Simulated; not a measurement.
# From contact to tunnelling in a linear Pt chain

How fast does the current decay across a gap in a linear Pt chain?

Main program and level: unnamed code; DFT PBE, plane waves, PAW; relaxation of a chain's period, in the first sound run; inputs show where later runs differ.

## 1. The structure

The cell holds 1 atom: 1 Pt. Its edges and angles: a = 7.500 Å, b = 7.500 Å, c = 2.530 Å, α = 90.0°, β = 90.0°, γ = 90.0°. Vacuum lies along a and b. The structure's axis is c.

## 2. Relaxing the period

Band widths follow the bond lengths, so the chain is relaxed first. The atoms and the third cell vector are free; the box across stays fixed as vacuum. Moments are seeded so that a magnetic state can form if it lies lower. A Fermi-Dirac smearing is set since the result may be a metal. The pressure printed is a third of the stress's trace over the whole box, vacuum included; only the stress along the axis is relaxed.

File input.yaml:

```yaml
crystal:
  lattice:
    - [7.5, 0.0, 0.0]
    - [0.0, 7.5, 0.0]
    - [0.0, 0.0, 2.5296]
  atoms:
    - { symbol: Pt, position: [0.5, 0.5, 0.0], spin: 0.6 }
magnetization:
  spin_polarized: true
kpoints:
  mp_grid: { grid: [1, 1, 32] }
scf:
  occupations: { method: fermi_dirac, width: 0.05 }
hamiltonian:
  xc: pbe
relax:
  cell: { fix: [a, b, alpha, beta, gamma] }
  max_steps: 60
```

The run is started by

```
dft run input.yaml --threads 4 --pin off --max-ram 8192MiB --backend cpu --events-out ev --progress --plain --runs-dir out
```

Numbers of over 12 decimals in the logs are rounded to 6 here.

What it wrote:

```text
Engine: dft, x86_64-unknown-linux-gnu
Pseudopotentials: kind: paw
Pseudopotential: Pt, paw, valence charge 18, recommended cutoff 420 eV (normal), Pt.paw
Functional definition: PBE
  parameter kappa = 0.804
  parameter beta = 0.066725
  exchange = pbe_x(kappa = kappa, mu = beta*pi^2/3)
  correlation = pbe_c(beta = beta)
Crystal: 1 atoms, lattice volume = 142.290 Å³
Basis set: ecut = 420 eV, 2777 PW (Γ), exchange–correlation on 108×108×36 points (8 copies of the dense FFT grid, shifted against one another)
Bands: 14, of which v1, the nominal top of the filled ones, is band 9 counted from 1 (8 counted from 0)
Symmetry: 16 space group operations
Space group: P4/mmm (ITA 123), of the structure as read, at distance tolerance 5.2e-5 Å
Magnetic group: BNS 123.339 (UNI 999), of the structure as read, at distance tolerance 5.2e-5 Å
k-points: 17 of 32
Non-local potential: Pt, projectors of the file, l = 0: 3, l = 1: 2, l = 2: 2, l = 3: 1
PAW form: soft (Blöchl's): semilocal exchange-correlation on the pseudo side does not see the compensation charge
PAW one-centre angular grid: Pt, 590 points (default); XC on 64 Gauss nodes
Initial density: superposition of atomic densities (neutral atoms: chi_scale 0, normalization atom)
Starting moments: Σ|m| = 0.6 μB on 1 of 1 site
Initial wavefunctions: pseudopotential atomic-orbital guess
Functional: x = pbe(κ = 0.804, μ = 0.219515), c = pbe(β = 0.066725)
iter 1 solved again at ethr=2.84e-3 eV; its pass at ethr=3.10e-3 eV (dr2=5.10e-1 eV) is discarded
SCF iter   1: F=—  HF=-12520.005917 eV  |F-HF|=—  |Δ(HF+E_count)|=         —  Δρ=1.17e-2 (↑1.13e-2 ↓1.17e-2)  dr2=5.11e-1  dr2_m=6.74e-3  M=0.564 μB ∫|m|=0.564 μB  β_m=0.30  ethr=2.84e-3  ⟨swp⟩=1.0  Hψ=3062  notcnv=0
Mixer restart at iter 1: flushing history
preconditioner: auto → LDOS  [metal: Δε(μ)=0.104 eV  Ē_g=7.377 eV  σ=0.050 eV  W_gap=0.46  n_scr=20 (ndim 8)  ℏωp=9.8 eV  f_vac=0.709  D(μ)=3.51/eV (n_scr^D=20)]
spin=Collinear: LDOS preconditioning applied to the charge; magnetization (m = ρ↑ − ρ↓) channel mixes plain (no charge-response kernel on spin).
SCF iter   2: F=—  HF=-12520.052017 eV  |F-HF|=—  |Δ(HF+E_count)|=   4.61e-2  Δρ=7.44e-3 (↑6.92e-3 ↓7.44e-3)  dr2=1.62e-1  dr2_m=4.71e-3  M=0.541 μB ∫|m|=0.542 μB  β_m=0.50  ethr=2.84e-3  ⟨swp⟩=2.1  Hψ=628  notcnv=0
SCF iter   3: F=—  HF=-12520.189926 eV  |F-HF|=—  |Δ(HF+E_count)|=         —  Δρ=5.05e-3 (↑4.55e-3 ↓5.05e-3)  dr2=8.17e-3  dr2_m=2.39e-2  M=0.285 μB ∫|m|=0.285 μB  β_m=0.50  ethr=9.01e-4  ⟨swp⟩=2.2  Hψ=970  notcnv=0
Mixer restart at iter 3: flushing history
SCF iter   4: F=—  HF=-12520.203514 eV  |F-HF|=—  |Δ(HF+E_count)|=   1.36e-2  Δρ=3.54e-3 (↑3.54e-3 ↓3.32e-3)  dr2=2.19e-3  dr2_m=1.35e-2  M=0.219 μB ∫|m|=0.219 μB  β_m=0.70  ethr=4.54e-5  ⟨swp⟩=2.8  Hψ=936  notcnv=0  defer=7
SCF iter   5: F=—  HF=-12520.213314 eV  |F-HF|=—  |Δ(HF+E_count)|=   9.80e-3  Δρ=1.09e-3 (↑6.78e-4 ↓1.09e-3)  dr2=6.82e-4  dr2_m=8.23e-4  M=0.088 μB ∫|m|=0.088 μB  β_m=0.75  ethr=1.22e-5  ⟨swp⟩=2.0  Hψ=943  notcnv=0  defer=8
SCF iter   6: F=—  HF=-12520.213350 eV  |F-HF|=—  |Δ(HF+E_count)|=   3.67e-5  Δρ=5.56e-4 (↑3.57e-4 ↓5.56e-4)  dr2=3.39e-5  dr2_m=2.53e-4  M=0.048 μB ∫|m|=0.048 μB  β_m=0.88  ethr=3.79e-6  ⟨swp⟩=2.1  Hψ=830  notcnv=0  defer=10
SCF iter   7: F=—  HF=-12520.213654 eV  |F-HF|=—  |Δ(HF+E_count)|=   3.04e-4  Δρ=1.55e-4 (↑1.05e-4 ↓1.55e-4)  dr2=1.95e-5  dr2_m=1.59e-5  M=0.012 μB ∫|m|=0.012 μB  β_m=0.87  ethr=1.89e-7  ⟨swp⟩=2.0  Hψ=865  notcnv=0  defer=10
SCF iter   8: F=—  HF=-12520.213621 eV  |F-HF|=—  |Δ(HF+E_count)|=   3.32e-5  Δρ=3.61e-5 (↑2.57e-5 ↓3.61e-5)  dr2=1.06e-6  dr2_m=8.58e-7  M=0.003 μB ∫|m|=0.003 μB  β_m=0.94  ethr=1.08e-7  ⟨swp⟩=2.0  Hψ=695  notcnv=0  defer=10
SCF iter   9: F=—  HF=-12520.213625 eV  |F-HF|=—  |Δ(HF+E_count)|=   4.54e-6  Δρ=1.50e-5 (↑7.51e-6 ↓1.50e-5)  dr2=1.43e-7  dr2_m=9.75e-8  M=0.001 μB ∫|m|=0.001 μB  β_m=0.91  ethr=5.86e-9  ⟨swp⟩=2.0  Hψ=752  notcnv=0  defer=10
SCF iter  10: F=—  HF=-12520.213626 eV  |F-HF|=—  |Δ(HF+E_count)|=   1.77e-7  Δρ=3.03e-6 (↑3.03e-6 ↓2.19e-6)  dr2=3.77e-9  dr2_m=6.88e-9  M=0.000 μB ∫|m|=0.000 μB  β_m=0.96  ethr=7.96e-10  ⟨swp⟩=2.1  Hψ=749  notcnv=0  defer=10
SCF iter  11: F=—  HF=-12520.213626 eV  |F-HF|=—  |Δ(HF+E_count)|=   1.21e-8  Δρ=4.01e-7 (↑4.01e-7 ↓3.68e-7)  dr2=2.04e-10  dr2_m=1.72e-10  M=0.000 μB ∫|m|=0.000 μB  β_m=0.98  ethr=2.10e-11  ⟨swp⟩=2.0  Hψ=788  notcnv=0  defer=10
SCF iter  12: F=-12520.213626 eV  HF=-12520.213626 eV  |F-HF|=1.82e-12  |Δ(HF+E_count)|=  2.11e-10  Δρ=9.73e-8 (↑5.80e-8 ↓9.73e-8)  dr2=7.32e-12  dr2_m=4.09e-12  M=-0.000 μB ∫|m|=0.000 μB  ethr=1.13e-12  ⟨swp⟩=1.0  Hψ=1379  notcnv=0
WARN: the starting moments were not kept: the SCF closed with an absolute magnetisation of 2.9e-6 μB, where they sum to 0.6 μB in size (1 site). That is at most 0.1 of that sum. Measured as dr2_m measures the in/out step, that magnetisation stands 3.5e-12 eV from none, at or under the dr2_threshold of 1.0e-7 eV: it is no larger than a step whose dr2_m would equal this threshold. The system may hold no moment; this SC [...]
SCF 1 converged in 12 iterations: F = -12520.213626 eV  dr2 = 7.32e-12
  greatest PAW one-centre occupation: 1.000 electrons in one spin orbital (limit 2), on the Pt atom at site 0 (counted from 0), in its partial waves of l = 0
relax step   1: F+E_penalty+E_count = -12520.21362560 eV  Δ(F+E_penalty+E_count) = +0.000e0 eV  max|allowed force component| = 0.000e0 eV/Å  Δτ_max = 0.0000 Å  P = -1.938 GPa  Ω = 142.290 Å³  fix = [a, b, alpha, beta, gamma]  reactions: a -0.103, b -0.103 GPa  (12 SCF iters, dr2 threshold 1.00e-7 eV, accepted)
Crystal: 1 atoms, lattice volume = 135.353 Å³
Basis set: ecut = 420 eV, 2625 PW (Γ), exchange–correlation on 108×108×36 points (8 copies of the dense FFT grid, shifted against one another)
Initial density: handed on by an earlier stage of this run
Starting moments: Σ|m| = 0.6 μB on 1 of 1 site; this step starts from the density that it was given
Initial wavefunctions: those handed on with the density
iter 1 solved again at ethr=2.70e-5 eV; its pass at ethr=3.10e-3 eV (dr2=4.86e-3 eV) is discarded
SCF iter   1: F=—  HF=-12520.399093 eV  |F-HF|=—  |Δ(HF+E_count)|=         —  Δρ=1.53e-3 (↑1.53e-3 ↓1.12e-3)  dr2=4.72e-3  dr2_m=1.10e-4  M=0.021 μB ∫|m|=0.021 μB  β_m=0.65  ethr=2.70e-5  ⟨swp⟩=1.6  Hψ=3393  notcnv=0
preconditioner: auto → LDOS  [metal: Δε(μ)=0.053 eV  Ē_g=7.984 eV  σ=0.050 eV  W_gap=0.24  n_scr=8 (ndim 8)  ℏωp=10.1 eV  f_vac=0.710  D(μ)=1.68/eV (n_scr^D=8)]
[...]
iter 6 did not close the SCF: its close was put off for a magnetic moment that had not settled (scf_convergence_deferred on its scf_iter line)
SCF iter   6: F=-12520.409228 eV  HF=-12520.409228 eV  |F-HF|=6.75e-9  |Δ(HF+E_count)|=   4.10e-8  Δρ=1.72e-6 (↑1.72e-6 ↓1.30e-6)  dr2=9.95e-10  dr2_m=2.30e-9  M=0.000 μB ∫|m|=0.000 μB  β_m=0.90  ethr=5.56e-10  ⟨swp⟩=2.1  Hψ=1577  notcnv=0
iter 7 did not close the SCF: its close was put off for a magnetic moment that had not settled (scf_convergence_deferred on its scf_iter line)
SCF iter   7: F=-12520.409228 eV  HF=-12520.409228 eV  |F-HF|=3.27e-11  |Δ(HF+E_count)|=   8.15e-9  Δρ=1.97e-7 (↑1.68e-7 ↓1.97e-7)  dr2=2.00e-11  dr2_m=2.85e-11  M=0.000 μB ∫|m|=0.000 μB  β_m=0.95  ethr=5.53e-12  ⟨swp⟩=1.0  Hψ=1411  notcnv=0
SCF iter   8: F=-12520.409228 eV  HF=-12520.409228 eV  |F-HF|=3.64e-12  |Δ(HF+E_count)|=  5.09e-11  Δρ=3.96e-8 (↑3.96e-8 ↓1.89e-8)  dr2=1.29e-12  dr2_m=6.59e-13  M=0.000 μB ∫|m|=0.000 μB  ethr=1.00e-12  ⟨swp⟩=1.0  Hψ=1108  notcnv=0
the starting moments were not kept: the SCF closed with an absolute magnetisation of 1.3e-6 μB, where they sum to 0.6 μB in size (1 site). That is at most 0.1 of that sum. Measured as dr2_m measures the in/out step, that magnetisation stands 7.5e-13 eV from none, at or under the dr2_threshold of 1.0e-7 eV: it is no larger than a step whose dr2_m would equal this threshold.
SCF 3 converged in 8 iterations: F = -12520.409228 eV  dr2 = 1.29e-12
relax step   3: F+E_penalty+E_count = -12520.40922775 eV  Δ(F+E_penalty+E_count) = -1.225e-2 eV  max|allowed force component| = 0.000e0 eV/Å  Δτ_max = 0.0000 Å  P = +0.614 GPa  Ω = 130.138 Å³  energy of the carried Pulay correction = +1.420e-3 eV  fix = [a, b, alpha, beta, gamma]  reactions: a -0.103, b -0.103 GPa  (8 SCF iters, dr2 threshold 1.00e-7 eV, accepted)
[...]
relax step   4: F+E_penalty+E_count = -12520.42194182 eV  Δ(F+E_penalty+E_count) = -1.271e-2 eV  max|allowed force component| = 0.000e0 eV/Å  Δτ_max = 0.0000 Å  P = -0.081 GPa  Ω = 132.273 Å³  energy of the carried Pulay correction = +1.169e-3 eV  fix = [a, b, alpha, beta, gamma]  reactions: a -0.104, b -0.104 GPa  (7 SCF iters, dr2 threshold 1.00e-7 eV, accepted)
Basis set: ecut = 420 eV, 2583 PW (Γ), exchange–correlation on 108×108×32 points (8 copies of the dense FFT grid, shifted against one another)
Initial wavefunctions: pseudopotential atomic-orbital guess (no wavefunctions were taken with the density)
iter 1 solved again at ethr=3.65e-7 eV; its pass at ethr=3.10e-3 eV (dr2=6.57e-5 eV) is discarded
SCF iter   1: F=—  HF=-12520.420652 eV  |F-HF|=—  |Δ(HF+E_count)|=         —  Δρ=7.94e-5 (↑7.94e-5 ↓7.94e-5)  dr2=6.37e-6  dr2_m=1.33e-11  M=-0.000 μB ∫|m|=0.000 μB  β_m=0.65  ethr=3.65e-7  ⟨swp⟩=3.2  Hψ=3826  notcnv=0
preconditioner: auto → LDOS  [metal: Δε(μ)=0.084 eV  Ē_g=8.251 eV  σ=0.050 eV  W_gap=0.37  n_scr=8 (ndim 8)  ℏωp=10.2 eV  f_vac=0.711  D(μ)=1.55/eV (n_scr^D=8)]
spin=Collinear: LDOS preconditioning applied to the charge; magnetization (m = ρ↑ − ρ↓) channel mixes plain (no charge-response kernel on spin).
SCF iter   2: F=—  HF=-12520.420658 eV  |F-HF|=—  |Δ(HF+E_count)|=   6.47e-6  Δρ=2.55e-5 (↑2.55e-5 ↓2.55e-5)  dr2=4.89e-7  dr2_m=4.44e-12  M=-0.000 μB ∫|m|=0.000 μB  β_m=0.57  ethr=3.54e-8  ⟨swp⟩=2.2  Hψ=775  notcnv=0
SCF iter   3: F=—  HF=-12520.420659 eV  |F-HF|=—  |Δ(HF+E_count)|=   6.06e-7  Δρ=6.45e-6 (↑6.45e-6 ↓6.43e-6)  dr2=4.00e-8  dr2_m=1.16e-12  M=-0.000 μB ∫|m|=0.000 μB  β_m=0.73  ethr=2.72e-9  ⟨swp⟩=2.3  Hψ=690  notcnv=0
SCF iter   4: F=—  HF=-12520.420659 eV  |F-HF|=—  |Δ(HF+E_count)|=   1.24e-7  Δρ=9.44e-7 (↑9.42e-7 ↓9.44e-7)  dr2=2.40e-9  dr2_m=1.40e-13  M=-0.000 μB ∫|m|=0.000 μB  β_m=0.69  ethr=2.22e-10  ⟨swp⟩=2.1  Hψ=660  notcnv=0
SCF iter   5: F=—  HF=-12520.420659 eV  |F-HF|=—  |Δ(HF+E_count)|=   5.65e-9  Δρ=2.47e-7 (↑2.41e-7 ↓2.47e-7)  dr2=1.65e-10  dr2_m=3.96e-14  M=-0.000 μB ∫|m|=0.000 μB  β_m=0.67  ethr=1.33e-11  ⟨swp⟩=2.6  Hψ=794  notcnv=0
SCF iter   6: F=—  HF=-12520.420659 eV  |F-HF|=—  |Δ(HF+E_count)|=   4.86e-8  Δρ=2.98e-8 (↑2.86e-8 ↓2.98e-8)  dr2=9.61e-13  dr2_m=4.14e-15  M=-0.000 μB ∫|m|=0.000 μB  β_m=0.72  ethr=1.00e-12  ⟨swp⟩=2.3  Hψ=754  notcnv=0
SCF iter   7: F=-12520.420659 eV  HF=-12520.420659 eV  |F-HF|=0.00e0  |Δ(HF+E_count)|=  7.28e-12  Δρ=6.71e-9 (↑6.71e-9 ↓6.23e-9)  dr2=9.46e-14  dr2_m=4.51e-16  M=-0.000 μB ∫|m|=0.000 μB  ethr=1.00e-12  ⟨swp⟩=3.8  Hψ=1762  notcnv=0
the starting moments were not kept: the SCF closed with an absolute magnetisation of 3.4e-8 μB, where they sum to 0.6 μB in size (1 site). That is at most 0.1 of that sum. Measured as dr2_m measures the in/out step, that magnetisation stands 5.3e-16 eV from none, at or under the dr2_threshold of 1.0e-11 eV: it is no larger than a step whose dr2_m would equal this threshold.
SCF 5 converged in 7 iterations: F = -12520.420659 eV  dr2 = 9.46e-14
relax step   5: F+E_penalty+E_count = -12520.42065865 eV  Δ(F+E_penalty+E_count) = +1.283e-3 eV  max|allowed force component| = 0.000e0 eV/Å  Δτ_max = 0.0000 Å  P = -0.081 GPa  Ω = 132.273 Å³  fix = [a, b, alpha, beta, gamma]  reactions: a -0.102, b -0.102 GPa  stress off target by 3.75e-2 GPa on what of the cell is left free  SCF on the basis re-selected at this cell (its energy is not comparable with the rows above)  (7 SCF iters)
basis re-selected at this cell: Δ(F+E_penalty+E_count) = +1.283e-3 eV, ΔP = +0.001 GPa vs the last step (what re-selecting the basis moved, of the pressure what is left beyond the Pulay correction that the steps carried, after the strain that the cell walked since its last selection, with what the two solves' SCF thresholds leave and, on support functions, any second-order correction that the steps lacked; it is no measure of the basis error at this ecutwfc). The dense FFT grid was sized anew with the basis: this SCF ran on 54×54×16 points, the steps before it on 54×54×18, so part of this shift can come from that change (see relax.cell in the input reference). [rest of the remark cut]
SCF converged after 7 iterations
Magnetization: -0.0000 μB (9.0000 up, 9.0000 down)
Absolute magnetization: 0.0000 μB (∫|ρ↑−ρ↓|, with the PAW one-centre terms)
Spin contamination: 0.0000 ħ² per cell (⟨S²⟩ above its minimum at these occupations)
Per-site moments (μB) at R_I (Å): [(-2.4234714587897762e-8, 0.970000)]
Free energy (F): -12520.420659 eV
Harris-Foulkes:  -12520.420659 eV  (|F-HF|=0.00e0)
Internal energy: -12520.408357 eV  (E = F + TS)
E sigma→0 (E₀):  -12520.414508 eV
Entropy (-TS):   -0.012301 eV (-12.301 meV/atom)
Fermi energy:    -2.799117 eV
--- Per-component energies (eV) ---
  E_band       = -575.901413
  E_kinetic    = 636.562105
  E_local      = -5406.788338  (includes V_loc(G=0)·N_el)
  E_nonlocal   = 201.842072
  E_hartree    = 2291.274947
  E_xc         = -259.005856
  E_vxc        = -298.766165  (∫ρ·V_xc dr)
  E_paw        = -9455.307256  (= ΣΔE_a)
  E_vpaw       = -291.301164  (= ΣTr[D̂ρ^β])
  E_aug_tail   = 0.000199  (compensation charges beyond the density's cutoff)
  E_ewald      = -528.986229
  E_smearing   = -0.012301  (= −TS)
  E_closure    = -0.000000  (closes the sum)
  Σ components = -12520.420659   (vs F -12520.420659, Δ=0.00e0)
--- Forces (eV/Å), atoms counted from 1 ---
  atom   1  Pt     0.00000000     0.00000000     0.00000000
  max |Σ_I F_I| component: 1.77e-28 eV/Å
--- Stress (GPa, compression-positive) ---
       -0.102381       0.000000       0.000000
        0.000000      -0.102381       0.000000
        0.000000       0.000000      -0.037548
  P = ⅓ Tr σ = -0.0808 GPa (-0.808 kbar)
--- Relaxed structure (4 steps of the walk, 4 accepted, 1 SCFs on fresh bases) ---
  F+E_penalty+E_count = -12520.42065865 eV   max|allowed force component| = 0.000e0 eV/Å   (the final SCF, on the basis selected at the relaxed cell)
  cell:  # Å, volume = 132.2728 Å³
    - [7.5, 0.0, 0.0]
    - [0.0, 7.5, 0.0]
    - [0.0, 0.0, 2.351516]
  atoms:
    - { symbol: Pt, position: [0.5, 0.5, 0.0] }
```

The job ended after 5.6 s (4 threads of Intel Xeon Platinum 8488C (Sapphire Rapids), shared host; peak memory 0.54 GiB).

Step by step:

| step | energy less that of the first step (eV) | largest force component (eV/Å) | pressure (GPa) | volume (Å³) |
| --- | --- | --- | --- | --- |
| 1 | 0.0000 | 0.0000 | -1.94 | 142.29 |
| 2 | -0.1833 | 0.0000 | -0.87 | 135.35 |
| 3 | -0.1956 | 0.0000 | 0.61 | 130.14 |
| 4 | -0.2083 | 0.0000 | -0.08 | 132.27 |
| 5* | -0.2070 | 0.0000 | -0.08 | 132.27 |

Relaxation steps marked * repeat the geometry before them on a plane-wave basis chosen anew for their cell, so energy and pressure can jump there.

| cell as run | before | after | change |
| --- | --- | --- | --- |
| c (Å) | 2.530 | 2.352 | -7.0 % |

Final coordinates:

```cif
data_structure
_symmetry_space_group_name_H-M 'P 1'
_symmetry_Int_Tables_number 1
_cell_length_a 7.5000
_cell_length_b 7.5000
_cell_length_c 2.3515
_cell_angle_alpha 90.000
_cell_angle_beta 90.000
_cell_angle_gamma 90.000
_cell_volume 132.27
loop_
_atom_site_label
_atom_site_type_symbol
_atom_site_fract_x
_atom_site_fract_y
_atom_site_fract_z
_atom_site_occupancy
Pt1 Pt 0.50000 0.50000 0.00000 1
```

Numbers from this step:

```
energy at zero smearing    : -12520.4145 eV
cell length along the wire : 2.352 Å
```

The cell's length comes to 2.352 Å with no moment.

(Continued in part 2 of 4.)

[Logs are printed without paths, hosts, clocks, repeated set-up lines and the standing remarks that a program may print on its own settings, such as how far it seeks lower states.]

[Hosts, paths, dates, database ids (printed as entryN), source tags and the programs' standing remarks are cut or masked in the printed files.]
